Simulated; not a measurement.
# Honeycomb InAs monolayer in a perpendicular field, part 2 of 2

What dipole does a perpendicular field induce in the honeycomb InAs monolayer, and does the gap follow? A positive field points along +c.

Plane-wave DFT, PBE-D3(BJ), built-in PAW (set soft_1); PAW set soft_1.

So far. Step 2 (Relaxation): The lattice constant a goes from 4.360 to 4.337 Å.

## Step 3: Atoms held, field 0

A sawtooth potential applies the field, turning back in the middle of the vacuum. With the dipole correction the typed value is the field outside the slab. The induced dipole is small, so the SCF threshold is tight.

The cell differs from the one that the last finished run ended in (c 32.360 → 18.668 Å).

input.yaml

```yaml
crystal:
  lattice:
    - [4.3367356911, 0.0, 0.0]
    - [-2.1683678455, 3.755723278, 0.0]
    - [0.0, 0.0, 18.6676565505]
  atoms:
    - { symbol: As, position: [0.6666666667, 0.3333333333, 0.4821172907] }
    - { symbol: In, position: [0.3333333333, 0.6666666667, 0.5178827093] }
kpoints:
  mp_grid: { grid: [12, 12, 1] }
  band_path:
    path: [[0, 0, 0], [0.5, 0, 0], [0.33333333, 0.33333333, 0], [0, 0, 0]]
    npoints: 16
hamiltonian:
  xc: pbe
  dispersion: d3bj
  pseudopotentials: { kind: paw, paw: { folder: soft_1 } }
scf:
  occupations: { method: fermi_dirac, width: 0.02585 }
  convergence: { dr2_threshold: 1.0e-10 }
efield:
  axis: 3
  dipole_correction: true
  ramp_position: 0.97
  ramp_width: 0.06
  amplitude: 0
output:
  dos: { projected: true, e_range: [-6, 5] }
  write_potential: true
  write_density: true
  volumetric_format: npy
  elf: true
```

Started as:

```bash
> dft run input.yaml --threads 2 --pin off --max-ram 3072MiB --backend cpu --events-out ev --progress --plain --runs-dir out
```

Numbers of over 12 decimals in the logs are rounded to 6 here.

Log:

```text
[...]
Crystal: 2 atoms, lattice volume = 304.051 Å³
Basis set: ecut = 420 eV, 5985 PW (Γ)
Bands: 18, of which v1, the nominal top of the filled ones, is band 14 counted from 1 (13 counted from 0)
Symmetry: 6 space group operations
[...]
k-points: 19 of 144 (time reversal used)
[...]
SCF iter   1: F=—  HF=-10454.447465 eV  |F-HF|=—  |Δ(HF+E_count)|=         —  Δρ=1.46e-2  dr2=1.72e0  ethr=3.10e-3  p=0.000 e·Å  D=6.52e-8 V/Å  ΔV_dip=-0.00 eV  dr2_dipole=8.42e-2  V_vac-E_F(+/−)=5.92/5.92 eV  ⟨swp⟩=7.2  Hψ=2067  notcnv=0
efield: sawtooth ramp at fractional position 0.9700 (set: `efield.ramp_position`, or a place that a band, a saddle search or an elastic batch's reference lends), width 0.0600; the density the first Hamiltonian is built on has a dipole p = 0.000 e·Å; the dipole correction subtracts the counter field D = 6.52e-8 V/Å, which shifts the + side's vacuum level by -0.00 eV against the − side's; the planar-averaged density in the ramp window peaks in size at 1.8e-7 e/Å³
[...]
SCF iter   2: F=—  HF=-10454.163807 eV  |F-HF|=—  |Δ(HF+E_count)|=   2.84e-1  Δρ=8.27e-3  dr2=7.86e-1  ethr=3.10e-3  p=0.199 e·Å  D=1.18e-1 V/Å  ΔV_dip=-2.21 eV  dr2_dipole=1.27e-1  V_vac-E_F(+/−)=3.68/5.88 eV  ⟨swp⟩=3.5  Hψ=858  notcnv=0
[...]
SCF iter  11: F=-10454.006925 eV  HF=-10454.006925 eV  |F-HF|=0.00e0  |Δ(HF+E_count)|=  9.82e-11  Δρ=6.58e-8  dr2=1.55e-11  ethr=1.00e-12  p=0.086 e·Å  D=5.15e-2 V/Å  ΔV_dip=-0.96 eV  dr2_dipole=5.29e-13  V_vac-E_F(+/−)=4.08/5.04 eV  ⟨swp⟩=3.6  Hψ=862  notcnv=0
SCF 1 converged in 11 iterations: F = -10454.006925 eV  dr2 = 1.55e-11
[...]
NSCF: frozen V_eff on 49 k-points
efield: sawtooth ramp at fractional position 0.9700 (kept from the solve that this one continues, or follows in the run), width 0.0600; the density the first Hamiltonian is built on has a dipole p = 0.086 e·Å; the dipole correction subtracts the counter field D = 5.15e-2 V/Å, which shifts the + side's vacuum level by -0.96 eV against the − side's; the planar-averaged density in the ramp window peaks in size at 2.4e-7 e/Å³
WARN: The output density's exchange-correlation potential varies sharply where the density is thin. Do not read a vacuum level from v_tot or v_xc, or from such a field of the output density. On a cell that repeats whose density bears no net charge and no dipole along the vacuum's axis use v_es (v_loc + v_h of the components); under efield.dipole_correction with no amplitude use v_es + v_field, which holds any externa [...]
SCF converged after 11 iterations
Free energy (F): -10454.006925 eV
[...]
Internal energy: -10454.006925 eV  (E = F + TS)
E sigma→0 (E₀):  -10454.006925 eV
Fermi energy:    -2.345864 eV
Dipole field:    D = 0.051458 V/Å  (p = 0.086465 e·Å, saw-weighted, corrected)
Work function:   Φ+ = 4.0837 eV   Φ− = 5.0443 eV
Levels:          The Fermi level and band energies are counted from a zero that moves with the ramp; work functions are not
[...]
--- Band table (eV; the first three rows and the last of 19) ---
  k-point 0: bands = [... 10 lower, -13.1819, -5.0645, -2.7857, -2.7857, -1.9304, 0.4071, 1.9795, 2.2147]
  k-point 1: bands = [... 10 lower, -13.1286, -5.1227, -3.4027, -2.8983, -1.3073, 0.4835, 1.9904, 2.0800]
  k-point 2: bands = [... 10 lower, -12.9739, -5.4837, -3.9249, -3.1733, -0.6954, 0.6140, 1.8769, 2.2809]
  k-point 18: bands = [... 10 lower, -11.9287, -7.7914, -5.3538, -2.8253, -1.0012, 2.3027, 2.9515, 3.4285]
```

Wall time 13 s (2 threads of Arm Neoverse V1, shared host); peak memory 0.49 GiB; 26 s of CPU time.

Numbers from this step:

```yaml
dipole_along_the_normal: 0.08646 e·Å
gap_along_the_path: 0.8553 eV
smallest_direct_gap_along_the_path: 0.8553 eV
step_between_the_vacuum_levels: -0.9606 eV
ionisation_energy_upper_face: 4.524 eV
electron_affinity_upper_face: 3.668 eV
ionisation_energy_lower_face: 5.484 eV
gap_the_smaller_of_path_and_mesh: 0.8553 eV
```

Running mean over a fixed 2.5 Å (it still follows the layers) of the planar mean; the ramp of the sawtooth is left out. Electron's electrostatic potential energy less the Fermi level against z:

z (Å), electron's electrostatic potential energy less the Fermi level (eV) and a bar from the least value:
```
      3.0       5.04 ##############################
      3.5       5.04 ##############################
      4.0       5.04 ##############################
      4.5       5.04 ##############################
      5.0       5.04 ##############################
      5.5       5.03 ##############################
      6.0       5.00 ##############################
      6.5       4.87 #############################
      7.0       4.35 ############################
      7.5       3.13 #######################
      8.0       1.24 #################
      8.5      -1.28 ########
      9.0      -3.09 ##
      9.5      -3.55 
     10.0      -2.77 ###
     10.5      -1.18 ########
     11.0       1.14 ################
     11.5       2.97 #######################
     12.0       3.77 ##########################
     12.5       4.00 ##########################
     13.0       4.06 ###########################
     13.5       4.08 ###########################
     14.0       4.08 ###########################
     14.5       4.08 ###########################
     15.0       4.08 ###########################
     15.5       4.08 ###########################
```

The density of states has structure finer than the step of the table below, so its rows give means over 0.2 eV, whole bins alone (the curve runs from -6 to 2.41 eV). Peaks (eV: height): -5.39: 5.53, -2.77: 1.85, -1.59: 7.18, -0.87: 3.16, 1.39: 5.54.

Density of states against energy, zero at the Fermi level of the run, which the smearing sets inside the gap; means over each step:

| energy (eV) | density of states (states/eV a cell) |
| --- | --- |
| -5.6 | 0 |
| -5.4 | 2.22 |
| -5.2 | 1.48 |
| -5.0 | 0.965 |
| -4.8 | 0.732 |
| -4.6 | 0.603 |
| -4.4 | 0.543 |
| -4.2 | 0.456 |
| -4.0 | 0.415 |
| -3.8 | 0.390 |
| -3.6 | 0.367 |
| -3.4 | 0.347 |
| -3.2 | 0.331 |
| -3.0 | 0.595 |
| -2.8 | 1.13 |
| -2.6 | 0.680 |
| -2.4 | 0.767 |
| -2.2 | 0.835 |
| -2.0 | 0.986 |
| -1.8 | 1.46 |
| -1.6 | 3.25 |
| -1.4 | 1.42 |
| -1.2 | 2.78 |
| -1.0 | 2.54 |
| -0.8 | 2.48 |
| -0.6 | 1.66 |
| -0.4 | 0.0973 |
| -0.2 | 0 |
| 0.0 | 0 |
| 0.2 | 0 |
| 0.4 | 0.00398 |
| 0.6 | 0.0395 |
| 0.8 | 0.0826 |
| 1.0 | 0.132 |
| 1.2 | 0.242 |
| 1.4 | 2.89 |
| 1.6 | 2.35 |
| 1.8 | 2.68 |
| 2.0 | 1.38 |
| 2.2 | 5.6e-5 |

Projected DOS per atom over height of the atomic layer and energy from the Fermi level. Layers: As In from below.

Values in states/eV, 22 rows by 2 columns, each cell a mean:
```
0.05 0.14
1.06 1.00
0.97 1.70
0.11 0.10
0.03 0.03
0.00 0.00
0.00 0.00
0.46 0.08
1.88 0.50
1.77 0.71
1.60 0.76
0.73 0.36
0.49 0.28
0.52 0.39
0.22 0.21
0.18 0.17
0.20 0.19
0.25 0.24
0.31 0.32
0.50 0.57
0.70 0.88
0.00 0.00
```
Columns: height of the atomic layer (Å) from 9 to 9.67; rows upwards: energy from the Fermi level (eV) from -5.96 to 2.41.

Electronic bands along the path, in eV, zero at the Fermi level of the run, which the smearing sets inside the gap:

| point | band 12 | band 13 | band 14 | band 15 | band 16 | band 17 | band 18 |
| --- | --- | --- | --- | --- | --- | --- | --- |
| Γ | -2.72 | -0.44 | -0.44 | 0.42 | 2.75 | 4.33 | 4.56 |
| halfway | -3.88 | -1.57 | -1.15 | 1.82 | 2.85 | 4.45 | 5.01 |
| M | -5.44 | -1.67 | -0.90 | 1.27 | 2.30 | 5.33 | 6.17 |
| halfway | -5.42 | -2.47 | -0.67 | 1.39 | 3.46 | 5.22 | 5.92 |
| K | -5.45 | -3.01 | -0.48 | 1.34 | 4.65 | 5.30 | 5.77 |
| halfway | -4.18 | -1.66 | -1.41 | 2.06 | 3.53 | 4.07 | 4.96 |
| Γ | -2.72 | -0.44 | -0.44 | 0.42 | 2.75 | 4.33 | 4.56 |

The electronic bands as a text plot (rows in eV, shown from -5.4 to 4.4 only):

```
    4.2 |++++++++++                  +         ++++++++  ++++++++
    3.8 |                           +            +++   ++
    3.4 |                         ++                +++++
    3.0 |  +++++++++             +                       ++++++
    2.6 |++         ++++++     ++                              ++
    2.2 |                 +++++                    ++++++
    1.7 |      +++++++++                       ++++      +++
    1.3 |   +++         +++++++++++++++++++++++             +
    0.9 |  +                                                 ++
    0.5 |++                                                    ++
    0.1 |
   -0.3 |***                           *****                   **
   -0.7 | *******           ***********     ****          ******
   -1.1 |   *    **** ******                    ****   ***  ***
   -1.5 |    ******************                     ********
   -2.0 |                      ***               ***
   -2.4 |                         **            *
   -2.8 |******                     ****  ******            *****
   -3.2 |      **                       **               ***
   -3.6 |        **                                    **
   -4.0 |          **                               ***
   -4.4 |            *                             *
   -4.8 |             ***                       ***
   -5.2 |                ***********************
         Γ                   M           K                      Γ
```

Valence density in the ca plane at fractional y = 0.333, with atoms of As within 0.2 Å of it. It is the smooth field of the valence electrons, not physical close to the nuclei.

Values in e/Å³, 6 rows by 16 columns, each cell a mean:
```
 0  0  0  0  0  0  0  0  0  0  0  0  0  0  0  0
 0  0  0  0  0  0  0 10  2  0  0  0  0  0  0  0
 0  0  0  0  0  0  0  6  1  0  0  0  0  0  0  0
 0  0  0  0  0  0  0  0  0  0  0  0  0  0  0  0
 0  0  0  0  0  0  0  0  0  0  0  0  0  0  0  0
 0  0  0  0  0  0  0  0  0  0  0  0  0  0  0  0
```
Columns run along c (18.7 Å), rows up along a (4.3 Å). Atoms in or near the plane, at fractional coordinates: As at (0.48, 0.67).

Electrostatic potential energy in the ca plane at fractional y = 0.333, with atoms of As within 0.2 Å of it. With pseudopotentials it is smooth inside the atoms' cores, unlike the true potential.

Ten even steps from '0' (-8.9 eV) to '9' (2.6 eV), each cell a mean:
```
99999999999999999997423688999999999999999999
99999999999999999972010279999999999999999999
99999999999999999960493069999999999999999999
99999999999999999950694069999999999999999999
99999999999999999971010179999999999999999999
99999999999999999986212589999999999999999999
99999999999999999998755678899999999999999999
99999999999999999998754457899999999999999999
99999999999999999998754457889999999999999999
99999999999999999998765578899999999999999999
```
Columns run along c (18.7 Å; values clipped at the 3rd and 97th percentile), rows up along a (4.3 Å). Atoms in or near the plane, at fractional coordinates: As at (0.48, 0.67).

ELF in the ca plane at fractional y = 0.333, with atoms of As within 0.2 Å of it. It is the smooth field of the valence electrons, not physical close to the nuclei.

Values, 6 rows by 16 columns, each cell a mean:
```
0.00 0.00 0.00 0.00 0.00 0.10 0.53 0.67 0.61 0.33 0.06 0.00 0.00 0.00 0.00 0.00
0.00 0.00 0.00 0.00 0.01 0.23 0.74 0.41 0.51 0.40 0.09 0.01 0.00 0.00 0.00 0.00
0.00 0.00 0.00 0.00 0.01 0.20 0.72 0.50 0.55 0.39 0.09 0.01 0.00 0.00 0.00 0.00
0.00 0.00 0.00 0.00 0.00 0.06 0.41 0.61 0.54 0.30 0.05 0.00 0.00 0.00 0.00 0.00
0.00 0.00 0.00 0.00 0.00 0.01 0.06 0.22 0.29 0.23 0.04 0.00 0.00 0.00 0.00 0.00
0.00 0.00 0.00 0.00 0.00 0.01 0.11 0.30 0.33 0.24 0.04 0.00 0.00 0.00 0.00 0.00
```
Columns run along c (18.7 Å), rows up along a (4.3 Å). Atoms in or near the plane, at fractional coordinates: As at (0.48, 0.67).

The gap is 0.86 eV, with the valence edge 4.52 eV and the conduction edge 3.67 eV under the upper vacuum level.

## Step 4: Atoms held, field 0.1 V/Å

input.yaml, as its differences from that of step 3:

```diff
@@ -23,7 +23,6 @@
   dipole_correction: true
-  ramp_position: 0.97
-  ramp_width: 0.06
-  amplitude: 0
+  ramp_position: 0.9529
+  ramp_width: 0.1066
+  amplitude: 0.1
 output:
-  dos: { projected: true, e_range: [-6, 5] }
   write_potential: true
@@ -31,2 +30 @@
   volumetric_format: npy
-  elf: true
```

Log:

```text
[...]
Crystal: 2 atoms, lattice volume = 304.051 Å³
Basis set: ecut = 420 eV, 5985 PW (Γ)
Bands: 18, of which v1, the nominal top of the filled ones, is band 14 counted from 1 (13 counted from 0)
Symmetry: 6 space group operations
[...]
k-points: 19 of 144 (time reversal used)
[...]
--- Band table (eV; the first three rows and the last of 19) ---
  k-point 0: bands = [... 10 lower, -13.1806, -5.0555, -2.7851, -2.7851, -1.9394, 0.4837, 2.0784, 2.2162]
  k-point 1: bands = [... 10 lower, -13.1273, -5.1140, -3.4048, -2.8977, -1.3126, 0.5579, 1.9930, 2.1973]
  k-point 2: bands = [... 10 lower, -12.9726, -5.4776, -3.9253, -3.1727, -0.6953, 0.6702, 1.9026, 2.3816]
  k-point 18: bands = [... 10 lower, -11.9269, -7.7904, -5.3531, -2.8267, -0.9859, 2.3262, 2.9444, 3.4718]
[key lines of the parts left out:]
SCF converged after 11 iterations
Free energy (F): -10454.017099 eV
Fermi energy:    -2.350248 eV
Dipole field:    D = 0.069642 V/Å  (p = 0.117018 e·Å, saw-weighted, corrected)
```

It took 13 s on 2 threads; peak memory 0.47 GiB.

The dipole is 0.117 e·Å, 0.0306 e·Å from its value without field, and the gap 0.846 eV.

## Step 5: Atoms held, field -0.1 V/Å

input.yaml, as its differences from that of step 4:

```diff
@@ -25,3 +25,3 @@
   ramp_width: 0.1066
-  amplitude: 0.1
+  amplitude: -0.1
 output:
```

Log:

```text
[...]
Crystal: 2 atoms, lattice volume = 304.051 Å³
Basis set: ecut = 420 eV, 5985 PW (Γ)
Bands: 18, of which v1, the nominal top of the filled ones, is band 14 counted from 1 (13 counted from 0)
Symmetry: 6 space group operations
[...]
k-points: 19 of 144 (time reversal used)
[...]
--- Band table (eV; the first three rows and the last of 19) ---
  k-point 0: bands = [... 10 lower, -13.1729, -5.0632, -2.7760, -2.7760, -1.9114, 0.3257, 1.6463, 2.2235]
  k-point 1: bands = [... 10 lower, -13.1196, -5.1211, -3.3905, -2.8886, -1.2921, 0.4051, 1.7035, 2.0517]
  k-point 2: bands = [... 10 lower, -12.9651, -5.4796, -3.9144, -3.1637, -0.6863, 0.5575, 1.7517, 2.0882]
  k-point 18: bands = [... 10 lower, -11.9204, -7.7822, -5.3442, -2.8137, -1.0064, 2.2863, 2.9680, 3.3852]
[key lines of the parts left out:]
SCF converged after 11 iterations
Free energy (F): -10453.999808 eV
Fermi energy:    -2.331322 eV
Dipole field:    D = 0.033238 V/Å  (p = 0.055850 e·Å, saw-weighted, corrected)
```

It took 13 s on 2 threads; peak memory 0.47 GiB; 25 s of CPU time.

The dipole is 0.0559 e·Å, -0.0306 e·Å from its value without field, and the gap 0.865 eV.

## Step 6: Response, atoms held

This step: plane-wave DFT, PBE-D3(BJ), built-in PAW (set soft_1); response to a field along the normal, atoms held; PAW set soft_1.

The dipoles give the slope, and the difference of two potentials shows where the field is screened.

Numbers from this step:

- equivalent conductor thickness p/(ε₀AE): 3.398 Å
- distance between the outer atoms: 0.6677 Å

Table of dipole of the cell by applied field:

| applied field (V/Å) | dipole of the cell (e·Å) |
| --- | --- |
| -0.1000 | 0.0559 |
| 0.0000 | 0.0865 |
| 0.1000 | 0.117 |

Local field over the applied field, running mean. From the potentials at -0.1 and 0.1 V/Å; running mean over 2.5 Å. Table of local field over applied field by z:

| z (Å) | local field over applied field |
| --- | --- |
| 4.03 | 0.999 |
| 4.33 | 0.998 |
| 4.78 | 0.996 |
| 5.08 | 0.992 |
| 5.53 | 0.980 |
| 5.82 | 0.964 |
| 6.27 | 0.918 |
| 6.57 | 0.865 |
| 7.02 | 0.745 |
| 7.32 | 0.642 |
| 7.62 | 0.534 |
| 8.06 | 0.377 |
| 8.36 | 0.280 |
| 8.81 | 0.153 |
| 9.11 | 0.0968 |
| 9.56 | 0.0861 |
| 9.86 | 0.129 |
| 10.30 | 0.240 |
| 10.60 | 0.331 |
| 11.05 | 0.487 |
| 11.35 | 0.598 |
| 11.65 | 0.706 |
| 12.10 | 0.836 |
| 12.40 | 0.896 |
| 12.84 | 0.951 |
| 13.14 | 0.971 |
| 13.59 | 0.987 |
| 13.89 | 0.993 |
| 14.34 | 0.997 |
| 14.64 | 0.998 |

Electrons, planar mean, per unit field. Induced electron density against z:

z (Å), induced electron density (e/Å³ per V/Å) and a bar from the least value:
```
     4.03    0.00000 ###############
     4.33    0.00001 ###############
     4.78    0.00002 ###############
     5.08    0.00004 ###############
     5.53    0.00010 ###############
     5.82    0.00018 ###############
     6.27    0.00042 ################
     6.57    0.00072 ##################
     7.02    0.00152 #####################
     7.32    0.00233 #########################
     7.62    0.00320 ############################
     8.06    0.00360 ##############################
     8.36    0.00235 #########################
     8.81    0.00016 ###############
     9.11   -0.00015 ##############
     9.56    0.00065 #################
     9.86    0.00020 ################
    10.30   -0.00218 #####
    10.60   -0.00346 
    11.05   -0.00332 #
    11.35   -0.00254 ####
    11.65   -0.00175 #######
    12.10   -0.00089 ###########
    12.40   -0.00054 ############
    12.84   -0.00025 ##############
    13.14   -0.00014 ##############
    13.59   -0.00006 ##############
    13.89   -0.00003 ###############
    14.34   -0.00001 ###############
    14.64   -0.00001 ###############
```

The smaller of the gaps on the path and on the k-mesh, counted as 0 under 0.03 eV. The gap by applied field:

| applied field (V/Å) | gap (eV) |
| --- | --- |
| -0.1000 | 0.865 |
| 0.0000 | 0.855 |
| 0.1000 | 0.846 |

By hand: between -0.1 and 0.1 V/Å the dipole changes by 0.06117 e·Å, a slope of 0.3058 e·Å²/V. A perfect conductor of thickness t has p = ε₀AEt, so t = 180.95 × 0.3058 / 16.288 = 3.40 Å (e/ε₀ = 180.95 V·Å, A in Å²).

The induced dipole is that of a conductor 3.40 Å thick.

## Step 7: Outcome

```json
{
 "gap without field": "0.855 eV",
 "ionisation energy, upper face": "4.52 eV",
 "electron affinity, upper face": "3.67 eV",
 "step between the vacuum levels": "-0.961 eV",
 "equivalent conductor thickness, atoms held": "3.40 Å"
}
```

In words: The induced dipole equals that of a perfect conductor 3.40 Å thick, while the outer atoms lie 0.67 Å apart; an out-of-plane ε follows only once a thickness t is chosen, by 1 − 1/ε = 3.40 Å / t. The two faces differ: the vacuum level above lies 0.96 eV lower than the one below. The gap stays within 0.01 eV of 0.86 eV over the fields run, up to 0.1 V/Å in size. Semilocal functionals give gaps that are too small, and excitons are not included. Spin-orbit coupling is left out, which matters for the bands of elements this heavy.

[Logs are printed without paths, hosts, clocks, repeated set-up lines and the standing remarks that a program may print on its own settings, such as how far it seeks lower states.]

[Hosts, paths, dates, database ids (printed as entryN), source tags and the programs' standing remarks are cut or masked in the printed files.]

[Maps of the electrostatic potential energy from the program leave out the sawtooth potential of an applied field or a dipole correction, so their vacuum need not be flat; planar profiles and work functions include it.]

[The density of states shown here was stored with 400 of the rows of the run's finer table, so its peaks can read low, often by over a quarter, or be missed, and its means over a window can be off by a tenth or more.]
